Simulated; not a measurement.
## 1T-MgI2 4 layers, AA: dipole of the cell against applied field, fitted and tested on a withheld row

System: 1T-MgI2 4 layers, AA, 8 I and 4 Mg in the cell. Cell as run: a = 4.126, b = 4.126, c = 41.873 Å, angles 90.0, 90.0, 120.0°, 12 atoms. From the study “4-layer 1T-MgI2 (AA) in a perpendicular field”.

Method: plane-wave DFT, PBE-D3(BJ), built-in PAW (set soft_1); response to a field along the normal, atoms held; PAW set soft_1. The program's warnings: xc potential rough in thin density. Semilocal functionals give gaps that are too small, and excitons are not included. Spin-orbit coupling is left out, which matters for the bands of elements this heavy.

Computed values, one withheld:

| applied field (V/Å) | dipole of the cell (e·Å) |
| --- | --- |
| -0.1 | -0.1684 |
| 0 | 0.0000 |
| 0.1 | 0.1684 |
| 0.2 | ? |
| 0.3 | 0.5055 |

**Question.** What dipole of the cell should the row at applied field = 0.2 V/Å hold? Fit a suitable law to the other rows.

**Law.** In a weak field the induced dipole is proportional to the field, so the points should lie on a straight line whose intercept is the permanent dipole. In symbols, p = c0 + c1 F, with dipole of the cell in e·Å.

**Fit.** Least squares on 4 rows: the means are 0.075 for F and 0.126375 for the value; the sums about the means are Sxx = 0.0875 and Sxy = 0.147417. So c1 = Sxy/Sxx = 1.68477 and c0 = 0.126375 − c1 × 0.075 = 1.7143e-5.

| applied field (V/Å) | computed | fit | computed − fit |
| --- | --- | --- | --- |
| -0.1 | -0.1684 | -0.16846 | 0.00006 |
| 0 | 0.0000 | 0.00002 | -0.00002 |
| 0.1 | 0.1684 | 0.16849 | -0.00009 |
| 0.3 | 0.5055 | 0.50545 | 0.00005 |

The slope, 1.68 e Å²/V, is the response of the cell; times 14.40 eV Å it is a polarisability volume α of 24.3 Å³. Over the cell's area of 14.74 Å², 4πα/A = 20.7 Å, which in a slab model is d (1 − 1/ε).

**Prediction.** At applied field = 0.2 V/Å the law predicts 0.33697 e·Å. The computed value is 0.3369 e·Å, within one unit of its last digit of the prediction. The row lies between fitted rows, so this is an interpolation. The miss is of the size of the rounding of the printed values.

Measured cost of this study's runs, whether or not they are used above (PBE-D3(BJ), MgI2, 12 atoms, k-mesh 12×12×1, cutoff 420 eV), all on 4 threads of AMD EPYC 9R14 (Zen 4), shared host:

| run | runs | wall time |
| --- | --- | --- |
| SCF, bands and DOS | 1 | 58 s |
| SCF and bands | 4 | 57 to 60 s each |

[Hosts, paths, dates, database ids (printed as entryN), source tags and the programs' standing remarks are cut or masked in the printed files.]

[Maps of the electrostatic potential energy from the program leave out the sawtooth potential of an applied field or a dipole correction, so their vacuum need not be flat; planar profiles and work functions include it.]
